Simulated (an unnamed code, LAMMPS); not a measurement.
# Molecular dynamics of glassy 32SiO2-46B2O3-11MgO-11CaO (mol %) (137 atoms), part 3 of 3

How do the atoms of glassy 32SiO2-46B2O3-11MgO-11CaO (mol %) (137 atoms) move, and what local order do they keep?

unnamed code; Kohn-Sham DFT, PBE, PAW (set soft_2), plane waves.

The cell: 12 Si, 34 B, 4 Mg, 4 Ca and 83 O. The quench rate of 10 K/ps is orders of magnitude faster than experiment. The starting topology of bonds comes from the classical model. Sampling is at Γ alone, for a cell whose shortest periodic width is 12 Å.

So far, density (g/cm³): step 5 (structure statistics late in the run) 2.46.

**6. Single point at the last frame**

The last frame is solved again with fuller output, to read the electronic structure of a thermally displaced geometry.

The input, input.yaml:

```yaml
crystal:
  lattice:
    - [11.55833, 0.0, 0.0]
    - [0.0, 11.55833, 0.0]
    - [0.0, 0.0, 11.55833]
  atoms:
    - { symbol: Si, position: [0.96658, 0.12203, 0.69537] }
    - { symbol: Si, position: [0.06835, 0.79931, 0.24263] }
    - { symbol: Si, position: [0.59678, 0.13539, 0.65928] }
    - { symbol: Si, position: [0.97048, 0.57154, 0.84371] }
    - { symbol: Si, position: [0.44446, 0.77267, 0.2899] }
    - { symbol: Si, position: [0.67502, 0.76294, 0.68849] }
    - { symbol: Si, position: [0.16525, 0.15325, 0.27518] }
    - { symbol: Si, position: [0.66878, 0.44017, 0.03231] }
    - { symbol: Si, position: [0.52718, 0.13141, 0.20013] }
    - { symbol: Si, position: [0.25201, 0.38502, 0.28116] }
    - { symbol: Si, position: [0.3809, 0.67513, 0.95127] }
    - { symbol: Si, position: [0.82327, 0.03282, 0.03556] }
    - { symbol: B, position: [0.73069, 0.55893, 0.83237] }
    - { symbol: B, position: [0.86467, 0.27162, 0.00341] }
    - { symbol: B, position: [0.35424, 0.00562, 0.33343] }
    - { symbol: B, position: [0.37537, 0.08578, 0.55781] }
    - { symbol: B, position: [0.78437, 0.86484, 0.4148] }
    - { symbol: B, position: [0.70516, 0.25172, 0.29862] }
    - { symbol: B, position: [0.99222, 0.95169, 0.87703] }
    - { symbol: B, position: [0.69262, 0.30679, 0.51287] }
    - { symbol: B, position: [0.28533, 0.76353, 0.63709] }
    - { symbol: B, position: [0.25475, 0.37268, 0.95057] }
    - { symbol: B, position: [0.97935, 0.02335, 0.20868] }
    - { symbol: B, position: [0.58456, 0.98451, 0.00783] }
    - { symbol: B, position: [0.45026, 0.31085, 0.06013] }
    - { symbol: B, position: [0.24728, 0.04598, 0.95685] }
    - { symbol: B, position: [0.78706, 0.48514, 0.62086] }
    - { symbol: B, position: [0.03899, 0.43568, 0.34312] }
    - { symbol: B, position: [0.67381, 0.79348, 0.23349] }
    - { symbol: B, position: [0.78233, 0.97371, 0.60787] }
    - { symbol: B, position: [0.15761, 0.7163, 0.47336] }
    - { symbol: B, position: [0.72883, 0.60077, 0.19616] }
    [... 99 atom lines left out ...]
    - { symbol: O, position: [0.53258, 0.93548, 0.91788] }
    - { symbol: O, position: [0.91766, 0.27675, 0.1141] }
    - { symbol: O, position: [0.9349, 0.26034, 0.71984] }
    - { symbol: O, position: [0.4443, 0.38197, 0.50644] }
    - { symbol: O, position: [0.49782, 0.7466, 0.41766] }
    - { symbol: O, position: [0.99922, 0.68264, 0.75615] }
kpoints:
  mp_grid: { grid: [1, 1, 1] }
hamiltonian:
  xc: pbe
scf:
  occupations: { method: gaussian, width: 0.05 }
output:
  forces: true
  stress: true
  populations: intrinsic
  dos:
    method: { smearing: { sigma: 0.1 } }
    de: 0.1
    projected: { site_lists: { B: [B], Ca: [Ca], Mg: [Mg], O: [O], Si: [Si] } }
  eigenvalues: true
  write_density: true
  write_potential: true
  volumetric_format: npy
  elf: true
```

Command:

```sh
$ dft run input.yaml --threads 4 --pin off --max-ram 8192MiB --backend cpu --events-out ev --progress --plain --runs-dir out
```

Numbers of over 12 decimals in the logs are rounded to 6 here.

The log of the run:

```text
[...]
Crystal: 137 atoms, lattice volume = 1544.135 Å³
Basis set: ecut = 420 eV, 30215 PW (Γ), exchange–correlation on 160×160×160 points (8 copies of the dense FFT grid, shifted against one another)
Bands: 501, of which v1, the nominal top of the filled ones, is band 364 counted from 1 (363 counted from 0)
Symmetry: 1 space group operations
[...]
k-points: 1
[...]
SCF iter   1: F=—  HF=-75118.087271 eV  |F-HF|=—  |Δ(HF+E_count)|=         —  Δρ=3.11e-3  dr2=1.38e-1  ethr=1.77e-3  ⟨swp⟩=7.0  Hψ=2439  notcnv=0  defer=91
[...]
SCF iter   9: F=-75118.105889 eV  HF=-75118.105889 eV  |F-HF|=3.06e-8  |Δ(HF+E_count)|=   1.65e-8  Δρ=2.22e-6  dr2=7.36e-8  ethr=1.37e-11  ⟨swp⟩=19.0  Hψ=5002  notcnv=0
SCF 1 converged in 9 iterations: F = -75118.105889 eV  dr2 = 7.36e-8
[...]
SCF converged after 9 iterations
Free energy (F): -75118.105889 eV
[...]
Internal energy: -75118.105889 eV  (E = F + TS)
E sigma→0 (E₀):  -75118.105889 eV
Fermi energy:    6.210692 eV
[...]
--- Forces (eV/Å), atoms counted from 1 ---
  atom   1  Si     1.17414370     0.36515675     0.16793018
  atom   2  Si     3.06488339     0.40443539     1.05457136
  atom   3  Si    -0.60044085     0.41789234     0.98587135
  atom   4  Si     1.23993049    -0.42527204    -0.31235792
  atom   5  Si     0.53859147     0.21386043    -0.53330053
  atom   6  Si     0.04351631     0.70798958    -1.15425289
  atom   7  Si     0.66526920     1.60426690     1.20211283
  atom   8  Si    -1.39610359    -0.61526935    -1.19877865
  atom   9  Si    -1.60840106    -0.14606661    -2.20533042
  atom  10  Si     0.92820322    -1.06070018     0.02378341
  atom  11  Si     1.29509062     0.00011721     0.77705124
  atom  12  Si     0.57872869    -0.41547799    -1.90478208
  atom  13  B      2.21286052    -0.61906159    -1.12835285
  atom  14  B      0.32705678     0.43530698    -0.04119657
[...]
atom 136  O     -1.03139797     0.31175626     0.07526056
  atom 137  O     -0.23739672    -0.68454374     0.39891430
  max |Σ_I F_I| component: 1.40e-4 eV/Å
--- Stress (GPa, compression-positive) ---
        4.282637       0.698024       1.709093
        0.698024       0.867692       0.664924
        1.709098       0.664932       1.196938
  P = ⅓ Tr σ = 2.1158 GPa (21.158 kbar)
--- Band table (eV) ---
[...]
--- intrinsic populations: 137 sites ---
  site symbol       q [e]
     0     Si      2.2677
     1     Si      2.2262
     2     Si      2.3659
[...]
136      O      6.7101
  spilling = 0.000000 (of n_electrons = 728.000000)
```

Wall time 31 s (4 threads of Arm Neoverse V2, shared host); peak memory 2.4 GiB; 2 min of CPU time.

Numbers from this run:

```yaml
free_energy: -75118.1059 eV
free_energy_per_atom: -548.3073 eV/atom
scf_cycles: 9
pressure: 2.116 GPa
r_m_s_force_component: 0.9217 eV/Å
longest_force: 4.225 eV/Å
fermi_energy: 6.211 eV
spacing_of_highest_filled_and_lowest_empty_level: 3.934 eV
```

Length of the force by element:

```csv
element,coordination,atoms,mean length of the force (eV/Å),spread,least,most
B,all,34,1.64,0.762,0.441,3.16
Ca,all,4,0.668,0.447,0.167,1.28
Mg,all,4,1.01,0.483,0.454,1.76
O,all,83,1.31,0.747,0.243,4.22
Si,all,12,1.75,0.675,0.787,3.27
```

Intrinsic-atomic-orbital charges by element:

```csv
element,coordination,atoms,mean charge (e),spread,least,most
B,all,34,0.599,0.047,0.494,0.656
Ca,all,4,1.81,0.0106,1.80,1.82
Mg,all,4,1.65,0.0138,1.63,1.67
O,all,83,-0.663,0.143,-1.20,-0.418
Si,all,12,1.73,0.0404,1.63,1.77
```

States in the cell by windows of 1 eV, zero at the Fermi level; the larger projections on atomic orbitals stand beside the total:

```csv
from (eV),to (eV),total,O p,B p
-14,-13,1.2,0.8,0.0
-13,-12,19.9,13.9,1.1
-12,-11,24.2,16.9,2.2
-11,-10,34.2,24.1,4.7
-10,-9,42.6,30.2,7.4
-9,-8,32.8,23.6,6.0
-8,-7,42.5,31.6,6.8
-7,-6,61.1,50.2,5.1
-6,-5,78.9,70.7,2.7
-5,-4,87.3,82.4,1.3
-4,-3,57.9,55.4,0.9
-3,-2,14.5,13.8,0.3
-2,-1,0.9,0.8,0.0
-1,1,0.0,0.0,0.0
1,2,1.7,0.1,0.1
2,3,13.2,1.8,6.9
3,4,45.7,5.3,15.1
4,5,49.0,5.7,12.8
```

Between -26 and -14 eV lie 190 more states.

The stored curve holds about 688 of the 728 electrons; the rest, give or take the few that broadening carries across the Fermi level, lie in deeper levels below its range.

The levels nearest the highest filled one (over half full), pooled over k-points and spins:

```csv
level less the highest filled one (eV),occupation
-0.857,2
-0.746,2
-0.595,2
-0.532,2
-0.474,2
0,2
3.93,0
4.48,0
4.56,0
4.63,0
4.77,0
4.79,0
```

ELF in the ab plane at fractional z = 0.036, with atoms of Si and B and Mg and O within 0.2 Å of it. It is the smooth field of the valence electrons, not physical close to the nuclei.

Ten even steps from '0' (0.00) to '9' (0.84), each cell a mean:
```
200389758741000135414986895147776
300158999620000012324899983147887
100025654321000001111478741026774
000023104776410000000012100002320
000134338999620000000000000000000
000122127999620121100001110000000
000000015776311122100012320000000
000000001222454100000000100000000
012210000136999610000000000000000
024431000269879950000000000000000
134432100169989950001221100000000
221025530026999720012233200000001
321499984000121000111111222000001
114896696112210025775122677510000
003798884258874379899527999730000
000257751489996398579527999832110
002321111489994179899315898635531
014342000135543235675101233225642
014431253100012211110000014543321
000114887510000000000000268873100
000025777530000134420000279985200
000001223320003799862001246764100
000013444320016999983246641211210
100279989741004789963788983114442
```
Columns run along a (11.6 Å), rows up along b (11.6 Å). Atoms in or near the plane, at fractional coordinates: Si at (0.67, 0.44), Si at (0.82, 0.03), B at (0.23, 0.86), B at (0.09, 0.50), Mg at (0.10, 0.25), O at (0.40, 0.58), O at (0.70, 0.97), O at (0.56, 0.34), O at (0.17, 0.42), O at (0.21, 0.98).

Electrostatic potential energy in the ab plane at fractional z = 0.036, with atoms of Si and B and Mg and O within 0.2 Å of it. With pseudopotentials it is smooth inside the atoms' cores, unlike the true potential.

Values in eV, 13 rows by 16 columns, each cell a mean:
```
  9   9  -3 -34  -3   9  10   9  -2 -25 -16 -33  -8 -10   2   8
 10   9   1 -33 -16   7  10  10   8   7   8   8   9   9  10  10
 10  10   5 -12 -15  -1   9  10  10  10  11  11  11  11  11  10
 10  10  10   9   4   2   2   7  10  11  11  11  11  11  10  10
 10   9   9   9   8   1  -9   5  10  11  10  10  10  10   9   9
  4  -9   2   8   9  -3 -34  -2  10   9   7   7   8  10   9   9
 -7 -41 -17   3   9   9   7   9   9  -1 -26 -19   4   9  10   8
  5  -1 -33 -23   6   7   7   6   1 -12 -38 -30  -3   8   9   9
  4  -3  -4   1   5 -12 -20 -29 -29 -30   0  -1 -20  -4   0   7
 -6 -42 -23   5   9   7  -3 -16   1   6   9   9   5 -21 -20   3
  1 -11  -2   8  10  10   9   8   8   9   9   9   7   0   4   6
  7   7   8   7   7   9  10   9   4   7   8   7  -5 -14   1   7
  9   9   4 -13   1   8  10   7 -18 -18  -3  -9 -30 -45 -12   7
```
Columns run along a (11.6 Å; values clipped at the 3rd and 97th percentile), rows up along b (11.6 Å). Atoms in or near the plane, at fractional coordinates: Si at (0.67, 0.44), Si at (0.82, 0.03), B at (0.23, 0.86), B at (0.09, 0.50), Mg at (0.10, 0.25), O at (0.40, 0.58), O at (0.70, 0.97), O at (0.56, 0.34), O at (0.17, 0.42), O at (0.21, 0.98).

Mean intrinsic-atomic-orbital charges: B +0.60, Ca +1.81, Mg +1.65, O -0.66, Si +1.73 e. The largest share in the top eV of filled states is O p (96 % of the projected weight), and in the lowest eV of empty states B p (58 % of the projected weight).

Local excerpt of 17 atoms (numbers count through the whole input) about O100, which bears the longest force; x, y, z are measured from there.

```csv
atom,x,y,z,distance (Å),bonds,intrinsic-atomic-orbital charge (e),Fx,Fy,Fz (eV/Å)
O100,0.00,0.00,0.00,0.00,2,-0.42,-1.97,-3.33,1.70
B42,-0.71,-0.89,0.70,1.34,3,0.62,-1.09,0.09,-0.02
B37,0.54,1.17,-0.41,1.35,4,0.54,1.83,1.30,-2.06
O76,1.17,1.91,0.67,2.34,3,-0.76,0.32,0.53,0.37
O135,-1.08,-2.09,0.09,2.35,2,-0.44,1.91,1.33,0.97
O62,1.55,0.88,-1.55,2.36,2,-0.86,-0.25,-0.13,-0.06
O136,-0.47,2.13,-0.94,2.37,3,-0.82,-1.03,0.31,0.08
O92,-1.26,-0.81,2.02,2.52,2,-0.49,0.69,0.41,-0.01
O65,2.44,-1.72,0.32,3.00,3,-0.50,-0.23,-0.15,-0.93
O57,-2.58,1.05,1.67,3.25,2,-0.44,0.85,-2.04,1.15
B45,-1.96,0.23,2.62,3.28,3,0.66,0.31,-0.36,-1.32
B27,2.88,-0.89,1.41,3.33,3,0.55,0.61,-0.34,0.02
Mg49,3.27,0.15,-1.09,3.44,6,1.65,-0.29,0.45,0.89
B20,1.79,-2.95,0.16,3.46,3,0.65,1.01,1.58,0.20
Si6,1.58,2.32,2.19,3.56,4,1.69,0.04,0.71,-1.15
Si5,-1.08,2.43,-2.41,3.59,4,1.71,0.54,0.21,-0.53
B44,-2.01,-3.00,-0.13,3.61,3,0.63,-0.79,-0.89,-0.36
```

The column of bonds counts only the pairs O-B within 1.83 Å, O-Si within 2.12 Å, O-Ca within 2.83 Å, O-Mg within 2.75 Å; other neighbours, such as metal atoms beside each other in a compound, aren't counted, and periodic images can show an atom twice.

**7. Outcome**

* mean temperature, second half: 437.9 K
* temperature swing, second half: 16.42 K
* slope of the conserved energy against time, by least squares: -0.5002 meV/atom/ps
* free energy per atom: -548.3073 eV/atom
* pressure: 2.116 GPa
* r.m.s. force component: 0.9217 eV/Å
* gap (highest filled to lowest empty level): 3.934 eV
* wall time of the 3 DFT runs: 29 min

Over the second half of 158 fs the temperature averages 438 K with swings of 16 K r.m.s. The conserved energy stays within 0.20 meV/atom, peak to peak. The mean temperature of 438 K lies well off the 300 K of the input, so the thermostat hasn't yet brought the run to equilibrium. The run spans 0.16 ps, too short for its means to be equilibrium values. 88 % of the oxygens bridge two formers (Si and B) and 12 % are non-bridging. The highest filled and lowest empty levels differ by 3.93 eV (at Γ alone); a semilocal functional tends to put such gaps too low. In a disordered cell it changes from sample to sample, and tail or defect levels can set it.

**Limits.** The stress is far from hydrostatic: its diagonal is 4.3, 0.9, 1.2 GPa, compression counted positive. The pressure of 2.1 GPa is that of one thermal frame at a volume set beforehand, without the kinetic term.

[Logs are printed without paths, hosts, clocks, repeated set-up lines and the standing remarks that a program may print on its own settings, such as how far it seeks lower states.]

[Hosts, paths, dates, database ids (printed as entryN), source tags and the programs' standing remarks are cut or masked in the printed files.]
